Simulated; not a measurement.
# CH2 on Ag(100), ontop start, 2x2 cell: work function, bands and core levels, part 2 of 3

Wanted: core-level shifts and unfolded surface bands for CH2 on Ag(100), ontop start, 2x2 cell. Spin–orbit coupling is left out of the bands throughout.

DFT, PBE, plane-wave PAW, scalar-relativistic; PAW set soft_1.

So far, work function, upper face (eV): step 2 (the clean face) 4.20; step 3 (relaxing the atoms) 4.36.

## (4) Bands by layer (continued)

A(k,E), bottom over k along the path and E. Zero: Fermi level.

Ten even steps from '_' (0.02 eV⁻¹) to '@' (5.65 eV⁻¹), each cell a mean:
```
____....____________________________________..::::::::..________::____
::....____________________________________________________..__::__..::
__..____________________________________________________..__::__::..__
______..__________________________..________..________....::__::______
____..__________________..........____________..____........::________
______________________________________________..::::::..::..__________
______________________________________________..::::--::______________
__________..____________________________________::::__________________
________..____________________________________..______________________
____________..________________________________________________________
______________..__..______......____________::________________________
++++==::..............::..::::::..::::....::..________........::==++++
####%%@@##++------==****%%%%%%%%%%**++++******####************%%%%####
++++++++%%@@@@%%##****################****++++++++++++++++**##**++++++
....::::----++##%%%%##++++++++++++++##@@%%##****++++++**####==::::....
::::::::--==++++++****++++======++**##****##%%%%%%%%%%**==--::::::::::
----==++++**##%%%%**++==----------------------------==++****++++==----
++++++**++==--::::--====================--------------====++****++++++
----::..__________....::----------::::::::..::::::::..________..::----
____________________....__________....________________________________
________________________..........____________________________________
______________________________________________________________________
```
Columns: k along the path (Å⁻¹) from 0 to 3.66; rows upwards: E (eV) from -7.7 to 3.07.

Peaks of A(k,E) at the labelled points: for each region the eleven nearest the zero at most, each over 6 % of that point's highest, less those above the energy where the solved bands run out; weight and spread sum the levels within three half widths or 0.3 eV, so near peaks share levels. Peaks of the spectral function, the first 40 of 122 rows:

```csv
point,weight on,E (eV),A (1/eV),weight near the peak,rms spread of levels (eV)
M,total,-5.86,10.25,5.228,0.119
M,total,-5.34,10.53,4.441,0.107
M,total,-4.58,5.8,2.031,0.075
M,total,-3.72,6.814,2.954,0.132
M,total,-3.38,7.406,2.876,0.107
M,total,-3.02,13.45,5.871,0.15
M,total,-2.72,12.42,7.466,0.181
M,total,-2.54,8.907,4.958,0.098
M,total,2.26,5.879,1.959,0.026
M,top,-4.58,1.648,0.613,0.084
M,top,-3.72,1.897,0.851,0.138
M,top,-3.5,1.351,1.122,0.195
M,top,-3.26,1.539,1.038,0.192
M,top,-3,1.895,0.839,0.131
M,top,-2.54,3.175,0.959,0.023
M,top,-2.02,0.361,0.064,0
M,top,-0.7,0.46,0.25,0.109
M,top,-0.56,0.493,0.258,0.118
M,top,1.04,0.555,0.166,0
M,top,2.26,0.652,0.212,0.026
M,middle,-5.88,5.53,2.505,0.09
M,middle,-5.34,2.59,1.13,0.127
M,middle,-4.58,1.841,0.637,0.072
M,middle,-3.7,1.639,0.786,0.135
M,middle,-3.38,2.595,0.872,0.088
M,middle,-3,5.957,3.873,0.163
M,middle,-2.72,6.924,3.1,0.133
M,middle,2.26,2.601,0.87,0.026
M,bottom,-5.78,3.772,1.948,0.122
M,bottom,-5.34,4.896,2.015,0.102
M,bottom,-4.58,2.307,0.781,0.07
M,bottom,-3.72,3.29,1.33,0.118
M,bottom,-3.36,3.545,1.715,0.155
M,bottom,-3.02,5.678,3.119,0.177
M,bottom,-2.74,4.554,2.959,0.195
M,bottom,-2.52,4.009,2.031,0.115
M,bottom,2.26,2.622,0.876,0.026
Γ,total,-5.18,5.7,2.365,0.12
Γ,total,-4.82,5.367,2.158,0.104
Γ,total,-4.48,8.374,3.181,0.1
```

The DOS has structure finer than the step of the table below, so its rows give means over 1 eV, whole bins alone (the curve runs from -13.6 to 5.47 eV). Peaks (eV: height): total -5.3: 63.6, -3.0: 80.3; Ag 4d -3.0: 78.2; Ag 5s -5.4: 6.47, -1.5: 3.68, -0.3: 4.71, 0.7: 3.85; C 2p -5.9: 3.08, -0.3: 1.45, 0.2: 1.49; Ag 5p* 1.5: 3.76, 2.9: 5.22, 4.9: 9.55.

* holds the states left over by the projection beside any projected weight of its own. The DOS by E, zero at the Fermi level; means over each step; values in states/eV/cell:

```csv
E (eV),total,Ag 4d,Ag 5s,C 2p,Ag 5p*,H 1s,C 2s
-13,0,0,0,0,0,0,0
-12,1.82,0.0460,0.0521,0.0287,0.0327,0.611,1.05
-11,0.183,0.00463,0.00524,0.00289,0.00329,0.0615,0.105
-10,0,0,0,0,0,0,0
-9,0,0,0,0,0,0,0
-8,0,0,3.6e-5,0,0,0,0
-7,0.855,0.0201,0.825,0.00266,0.00649,0.00116,2.1e-4
-6,23.1,17.1,4.19,1.15,0.125,0.562,0.00158
-5,58.9,54.3,3.55,0.484,0.391,0.159,0.00660
-4,70.1,67.4,1.93,0.282,0.451,0.101,0.00699
-3,56.5,54.4,1.73,0.138,0.184,0.0458,0.00458
-2,5.28,2.19,2.57,0.289,0.199,0.0147,0.0279
-1,5.20,1.25,2.94,0.482,0.464,0.0127,0.0537
0,7.08,1.03,3.46,1.18,1.34,0.00970,0.0550
1,6.74,0.588,3.31,0.433,2.34,0.0155,0.0448
2,6.45,0.350,2.60,0.133,3.28,0.0413,0.0432
3,7.34,0.304,2.86,0.0557,4.03,0.0555,0.0320
4,7.87,0.193,2.15,0.0370,5.27,0.153,0.0645
```

Sums over each group's atoms; a table of it gives point samples, which can step over narrow peaks. The DOS of the group by E, zero at the Fermi level; 7 of 11 lines; values in states/eV:

```csv
E (eV),other layers: Ag 4d,layer 1: Ag 4d,layer 2: Ag 4d,layer 3: Ag 4d,other layers: Ag 5s,layer 3: Ag 5s,layer 2: Ag 5s
-13,0,0,0,0,0,0,0
-12,0,0.00540,0,0,0,0,2.6e-5
-11,0,0,0,0,0,0,0
-10,0,0,0,0,0,0,0
-9,0,0,0,0,0,0,0
-8,0,0,0,0,0,0,0
-7,0.00351,0.00299,0.00252,6.7e-4,0.339,0.387,0.289
-6,2.86,2.24,3.18,3.39,1.65,1.15,1.36
-5,20.7,9.48,10.8,7.40,1.20,0.412,0.471
-4,27.4,15.3,10.4,11.3,0.749,0.618,0.353
-3,29.9,13.3,15.8,15.2,0.782,0.257,0.300
-2,0.704,0.413,0.448,0.434,1.07,0.433,0.411
-1,0.366,0.306,0.212,0.204,1.20,0.485,0.494
0,0.346,0.297,0.184,0.211,1.67,0.601,0.528
1,0.159,0.128,0.110,0.108,1.35,0.389,0.693
2,0.105,0.0675,0.0702,0.0752,0.950,0.486,0.561
3,0.171,0.0670,0.0570,0.0678,1.76,0.335,0.495
4,0.0856,0.0517,0.0439,0.0393,1.11,0.429,0.452
5,0.0592,0.0243,0.0428,0.0544,0.511,0.480,0.373
```

This run's widths, added to any smearing of the DOS itself: Gaussian 0.35 eV, Lorentzian 0.1 eV plus 0.08 an eV of depth. Table of intensity by binding energy, zero at the Fermi level; values in % of the maximum within 13 eV:

```csv
binding energy (eV),21.2 eV,100 eV,1486.7 eV,5414.7 eV
-1.0,0.920,1.04,0.879,0.933
-0.5,1.26,1.53,1.15,1.27
0.0,4.28,7.68,2.72,4.14
0.5,6.78,12.4,4.31,6.70
1.0,6.03,9.62,4.94,6.88
1.5,8.09,11.4,7.28,9.42
2.0,11.3,13.5,10.8,12.4
2.5,29.7,30.7,29.6,30.7
3.0,86.3,85.7,86.8,87.2
3.5,99.9,99.9,99.9,99.9
4.0,95.7,95.9,95.5,95.8
4.5,88.8,88.6,88.7,89.4
5.0,75.1,76.2,74.3,75.8
5.5,60.9,63.6,58.9,61.3
6.0,31.7,35.6,28.4,30.5
6.5,10.8,12.4,9.87,11.1
7.0,4.97,5.72,4.75,5.39
7.5,2.99,3.42,2.87,3.13
8.0,2.04,2.40,1.97,2.09
8.5,1.49,1.88,1.45,1.52
9.0,1.15,1.63,1.12,1.17
9.5,0.914,1.59,0.901,0.940
10.0,0.746,1.83,0.749,0.780
10.5,0.621,2.65,0.651,0.679
11.0,0.526,5.20,0.622,0.654
11.5,-,10.2,0.671,0.714
12.0,-,8.50,0.574,0.609
12.5,-,3.79,0.416,0.437
13.0,-,1.89,0.333,0.348
13.5,-,1.15,0.284,0.295
```

Maxima picked by a test of local sharpness, so broad peaks and shoulders can be missing; peaks within 0.45 eV of a curve's cut are left out. Valence peaks, by row:

```csv
photon energy (eV),binding energy (eV),height (% of the maximum within 13 eV),main shell,its share (%)
21.2,3.45,100,Ag 4d,99
21.2,0.35,7.198,Ag 4d,49.49
100,11.65,10.89,C 2s,88.21
100,3.5,100,Ag 4d,97.27
100,0.35,13.51,C 2p,54.35
1487,3.45,100,Ag 4d,99.67
5415,3.45,100,Ag 4d,98.47
5415,0.4,6.905,Ag 4d,50.94
```

The planar mean, electrostatic potential oscillates, so the rows of the table below give means over windows of 2.16 Å about each position, cut where the curve ends. Its maxima inside the range that stand out by 2 % of the span (Å: eV): 8.5: -0.599, 10.6: -0.521, 12.6: -0.568, 14.8: -0.878, 17.2: 3.03. Its minima: 7.5: -7.73, 9.5: -7.89, 11.6: -7.84, 13.8: -7.85, 15.8: -7.72, 17.8: 1.75.

From the Fermi level. The planar mean, electrostatic potential by z; means over each step:

z (Å), planar mean, electrostatic potential (eV) and a bar from the least value:
```
     1.08       4.30 ##############################
     3.24       4.29 ##############################
     5.40       3.79 ############################
     7.56      -4.68 #
     9.72      -5.02 
    11.88      -5.03 
    14.04      -5.16 
    16.20      -3.64 #####
    18.36       2.80 #########################
    20.52       4.34 ##############################
    22.68       4.36 ##############################
    24.84       4.35 ##############################
```

The intensity has structure finer than the step of the table below, so its rows give means over 1 eV, whole bins alone (the curve runs from -13.6 to 1.38 eV). Peaks (eV: height): C K -5.8: 97.4, -0.3: 99.4; C K, E along x -5.9: 228; C K, E along y -0.3: 237; C K, E along z -5.5: 76.6, -1.6: 82.7; Ag L-beta2 -4.0: 100.0.

Shapes are the site's partial DOS without matrix elements, which overweights lines from ligand s bands. The intensity by emission energy less the core level's binding energy, zero at the Fermi level; means over each step; values in % of the unpolarised maximum:

```csv
emission energy less the core level's binding energy (eV),C K,"C K, E along x","C K, E along y","C K, E along z",Ag L-beta2
-13,0.527,0.501,0.0607,1.02,3.25
-12,1.51,0.675,0.0752,3.77,4.15
-11,1.26,0.961,0.0961,2.73,5.47
-10,0.925,1.48,0.128,1.17,7.52
-9,1.35,2.57,0.180,1.29,11.0
-8,2.72,5.63,0.281,2.24,17.5
-7,10.1,22.9,0.541,6.93,31.0
-6,70.0,161,2.15,46.9,56.5
-5,46.3,67.1,9.96,61.8,85.7
-4,26.0,25.9,15.9,36.2,98.6
-3,15.4,10.3,10.2,25.6,82.2
-2,24.6,2.82,12.7,58.2,48.7
-1,43.7,1.45,65.0,64.5,26.6
0,48.6,0.900,109,28.7,15.7
```

Shapes are the site's partial DOS without matrix elements, which overweights lines from ligand s bands. Emission peaks, by row:

```csv
line,energy (eV),height (%)
C K,-5.85,97.79
C K,-1.6,35.1
C K,-0.3,100
"C K, E along x",-5.9,230.4
"C K, E along y",-4.05,16.92
"C K, E along y",-0.3,237.8
"C K, E along z",-11.65,5.211
"C K, E along z",-5.5,76.69
"C K, E along z",-1.65,83.5
"C K, E along z",-1.15,66.5
"C K, E along z",-0.75,65.3
"C K, E along z",-0.3,59.46
Ag L-beta2,-4,100
```

Recipe: projected DOS times atomic cross section and asymmetry factor (unpolarised light, 45° from the beam), occupied states only, Fermi edge at 300 K, a Lorentzian width of 0.1 eV growing by 0.08 eV per eV of binding energy, and a resolution of 0.35 eV. Each atom is damped by exp[−depth/(λ cos θ)], θ = 0° from the normal, λ from the universal curve. Curves are cut 10 eV under the photon energy, above any shell that the free atom's threshold puts out of reach, or at the lower edge of the window: 11.2 eV at 21.2 eV, 13.7 eV at 100 eV, 13.7 eV at 1486.7 eV and 13.7 eV at 5414.7 eV. A star in tables and legends marks shells that hold the states left over by the projection (1.0 % of the filled ones), a stand-in for orbitals that the files don't project on. Matrix elements of the solid and inelastic losses aren't modelled, nor non-dipole terms, which matter above 3 keV.

How the area divides among the shells (%):

```csv
shell,21.2 eV,100 eV,1486.7 eV,5414.7 eV
C 2s,0.0,5.4,0.1,0.1
C 2p,3.6,6.9,0.0,0.0
Ag 5s,0.0,2.3,1.2,5.4
Ag 4d,95.7,84.7,98.7,94.4
```

Cross sections used, in Mb an electron:

```csv
shell,21.2 eV,100 eV,1486.7 eV,5414.7 eV
C 2s,0.58,0.18,3.1e-4,6.8e-6
C 2p,2.7,0.079,9.8e-6,5.9e-8
Ag 5s,0.011,0.015,2.7e-4,2.4e-5
Ag 4d,1.9,0.054,0.0021,3.5e-5
```

Regions along c: top from 14.7 to 22.4 Å, middle from 11.1 to 14.7 Å, bottom from 3.5 to 11.1 Å.

The largest force component on a free atom is 0.001 eV/Å, so the atoms are at rest for these settings too. At the Fermi level the DOS is 7.01 states/eV a cell.

## (5) Z+1 stand-in on atom 4

System of this step: CdAg19H2C. The cell holds 23 atoms: 2 H, 1 C, 1 Cd and 19 Ag. Its edges and angles: a = 5.869 Å, b = 5.869 Å, c = 25.870 Å, α = 90.0°, β = 90.0°, γ = 90.0°. It derives from Ag. Regions: ad, 3 atoms (2 H and 1 C); L1, 4 atoms (1 Cd and 3 Ag); L2, 4 atoms (4 Ag); L3, 4 atoms (4 Ag); rest, 8 atoms (8 Ag). Vacuum lies along c.

An atom with a screened core hole acts much like the next element, so total energies with that element on different sites give core-level shifts.

input.yaml

```yaml
crystal:
  lattice:
    - [5.8689862838, 0.0, 0.0]
    - [0.0, 5.8689862838, 0.0]
    - [0.0, 0.0, 25.87]
  atoms:
    - { symbol: H, position: [0.1562390833, 0.0, 0.7129537143] }
    - { symbol: H, position: [0.846204452, 0.0, 0.7131102161] }
    - { symbol: C, position: [0.0009904974, 0.0, 0.6893365781] }
    - { symbol: Cd, position: [-8.65817e-05, 0.0, 0.6109658565] }
    - { symbol: Ag, position: [0.4999347562, 0.0, 0.6069063094] }
    - { symbol: Ag, position: [8.07981e-05, 0.5, 0.6141575797] }
    - { symbol: Ag, position: [0.5000582463, 0.5, 0.6075538341] }
    - { symbol: Ag, position: [0.2466769276, 0.250731862, 0.5305512499] }
    - { symbol: Ag, position: [0.7533429631, 0.2507047234, 0.5305636567] }
    - { symbol: Ag, position: [0.2466769276, 0.749268138, 0.5305512499] }
    - { symbol: Ag, position: [0.7533429631, 0.7492952766, 0.5305636567] }
    - { symbol: Ag, position: [0.0, 0.0, 0.450328566] }
    - { symbol: Ag, position: [0.5, 0.0, 0.450328566] }
    - { symbol: Ag, position: [0.0, 0.5, 0.450328566] }
    - { symbol: Ag, position: [0.5, 0.5, 0.450328566] }
    - { symbol: Ag, position: [0.25, 0.25, 0.37011983] }
    - { symbol: Ag, position: [0.75, 0.25, 0.37011983] }
    - { symbol: Ag, position: [0.25, 0.75, 0.37011983] }
    - { symbol: Ag, position: [0.75, 0.75, 0.37011983] }
    - { symbol: Ag, position: [0.0, 0.0, 0.289911094] }
    - { symbol: Ag, position: [0.5, 0.0, 0.289911094] }
    - { symbol: Ag, position: [0.0, 0.5, 0.289911094] }
    - { symbol: Ag, position: [0.5, 0.5, 0.289911094] }
kpoints:
  mp_grid: { grid: [6, 6, 1] }
scf:
  occupations: { method: fermi_dirac, width: 0.05 }
  n_extra_bands: 19
hamiltonian:
  xc: pbe
  pseudopotentials: { kind: paw, paw: { folder: soft_1 } }
output:
  forces: true
  write_potential: true
  volumetric_format: []
efield:
  axis: 3
  dipole_correction: true
```

Command:

```bash
dft run input.yaml --threads 8 --pin off --max-ram 40960MiB --backend cuda --events-out ev --progress --plain --runs-dir out
```

It took 3.7 s on 1 × NVIDIA GB200 with 8 threads of Arm Neoverse V2, shared host; peak memory 1.8 GiB; 13 s of CPU time.

Numbers from this step:

- free energy: -152753.3357 eV
- energy at zero smearing: -152753.3092 eV
- smearing term TS: 0.05305 eV
- Fermi energy: 4.072 eV

## (6) Z+1 stand-in on atom 7

System of this step: CdAg19H2C. The cell holds 23 atoms: 2 H, 1 C, 19 Ag and 1 Cd. Cell: a = 5.869 Å, b = 5.869 Å, c = 25.870 Å, α = 90.0°, β = 90.0°, γ = 90.0°. It derives from Ag. Regions: ad, 3 atoms (2 H and 1 C); L1, 4 atoms (3 Ag and 1 Cd); L2, 4 atoms (4 Ag); L3, 4 atoms (4 Ag); rest, 8 atoms (8 Ag). Vacuum lies along c.

The same swap on atom 7.

input.yaml, as its differences from that of step 5:

```diff
@@ -9,6 +9,6 @@
     - { symbol: C, position: [0.0009904974, 0.0, 0.6893365781] }
-    - { symbol: Cd, position: [-8.65817e-05, 0.0, 0.6109658565] }
+    - { symbol: Ag, position: [-8.65817e-05, 0.0, 0.6109658565] }
     - { symbol: Ag, position: [0.4999347562, 0.0, 0.6069063094] }
     - { symbol: Ag, position: [8.07981e-05, 0.5, 0.6141575797] }
-    - { symbol: Ag, position: [0.5000582463, 0.5, 0.6075538341] }
+    - { symbol: Cd, position: [0.5000582463, 0.5, 0.6075538341] }
     - { symbol: Ag, position: [0.2466769276, 0.250731862, 0.5305512499] }
```

Wall time 5.8 s (1 × NVIDIA GB200 with 8 threads); peak memory 1.7 GiB; 13 s of CPU time.

This step gave:

| Quantity | Value |
| --- | --- |
| free energy | -152753.2987 eV |
| energy at zero smearing | -152753.2729 eV |
| smearing term TS | 0.05166 eV |
| Fermi energy | 4.152 eV |

## (7) Z+1 stand-in on atom 12

System of this step: CdAg19H2C. The cell holds 23 atoms: 2 H, 1 C, 19 Ag and 1 Cd. Cell: a = 5.869 Å, b = 5.869 Å, c = 25.870 Å, α = 90.0°, β = 90.0°, γ = 90.0°. It derives from Ag. Regions: ad, 3 atoms (2 H and 1 C); L1, 4 atoms (4 Ag); L2, 4 atoms (4 Ag); L3, 4 atoms (1 Cd and 3 Ag); rest, 8 atoms (8 Ag). Vacuum lies along c.

The same swap on atom 12.

input.yaml, as its differences from that of step 6:

```diff
@@ -12,3 +12,3 @@
     - { symbol: Ag, position: [8.07981e-05, 0.5, 0.6141575797] }
-    - { symbol: Cd, position: [0.5000582463, 0.5, 0.6075538341] }
+    - { symbol: Ag, position: [0.5000582463, 0.5, 0.6075538341] }
     - { symbol: Ag, position: [0.2466769276, 0.250731862, 0.5305512499] }
@@ -17,3 +17,3 @@
     - { symbol: Ag, position: [0.7533429631, 0.7492952766, 0.5305636567] }
-    - { symbol: Ag, position: [0.0, 0.0, 0.450328566] }
+    - { symbol: Cd, position: [0.0, 0.0, 0.450328566] }
     - { symbol: Ag, position: [0.5, 0.0, 0.450328566] }
```

The job ended after 5.3 s (1 × NVIDIA GB200 with 8 threads; peak memory 1.7 GiB; 14 s of CPU time).

Numbers from this step:

| Property | Result |
| --- | --- |
| free energy | -152753.2155 eV |
| energy at zero smearing | -152753.1902 eV |
| smearing term TS | 0.05069 eV |
| Fermi energy | 4.124 eV |

## (8) Shifts from the Z+1 runs

An atom with a screened core hole acts like the next element, so the difference of two such total energies is the shift between the two sites; positive is more bound. Shifts count from the last listed atom of each element.

```csv
atom,region,replaced by,shell meant,free energy (eV),shift (eV)
Ag4,layer 1,Cd,3d,-152753.336,-0.12
Ag7,layer 1,Cd,3d,-152753.299,-0.08
Ag12,layer 3,Cd,3d,-152753.216,+0.00
```

The stand-in's nearest image is 5.9 Å away. The method gives no absolute levels and the same shift for every shell of an atom.

[end of part 2 of 3]

[Logs are printed without paths, hosts, clocks, repeated set-up lines and the standing remarks that a program may print on its own settings, such as how far it seeks lower states.]

[Hosts, paths, dates, database ids (printed as entryN), source tags and the programs' standing remarks are cut or masked in the printed files.]

[Maps of the electrostatic potential energy from the program leave out the sawtooth potential of an applied field or a dipole correction, so their vacuum need not be flat; work functions include it.]
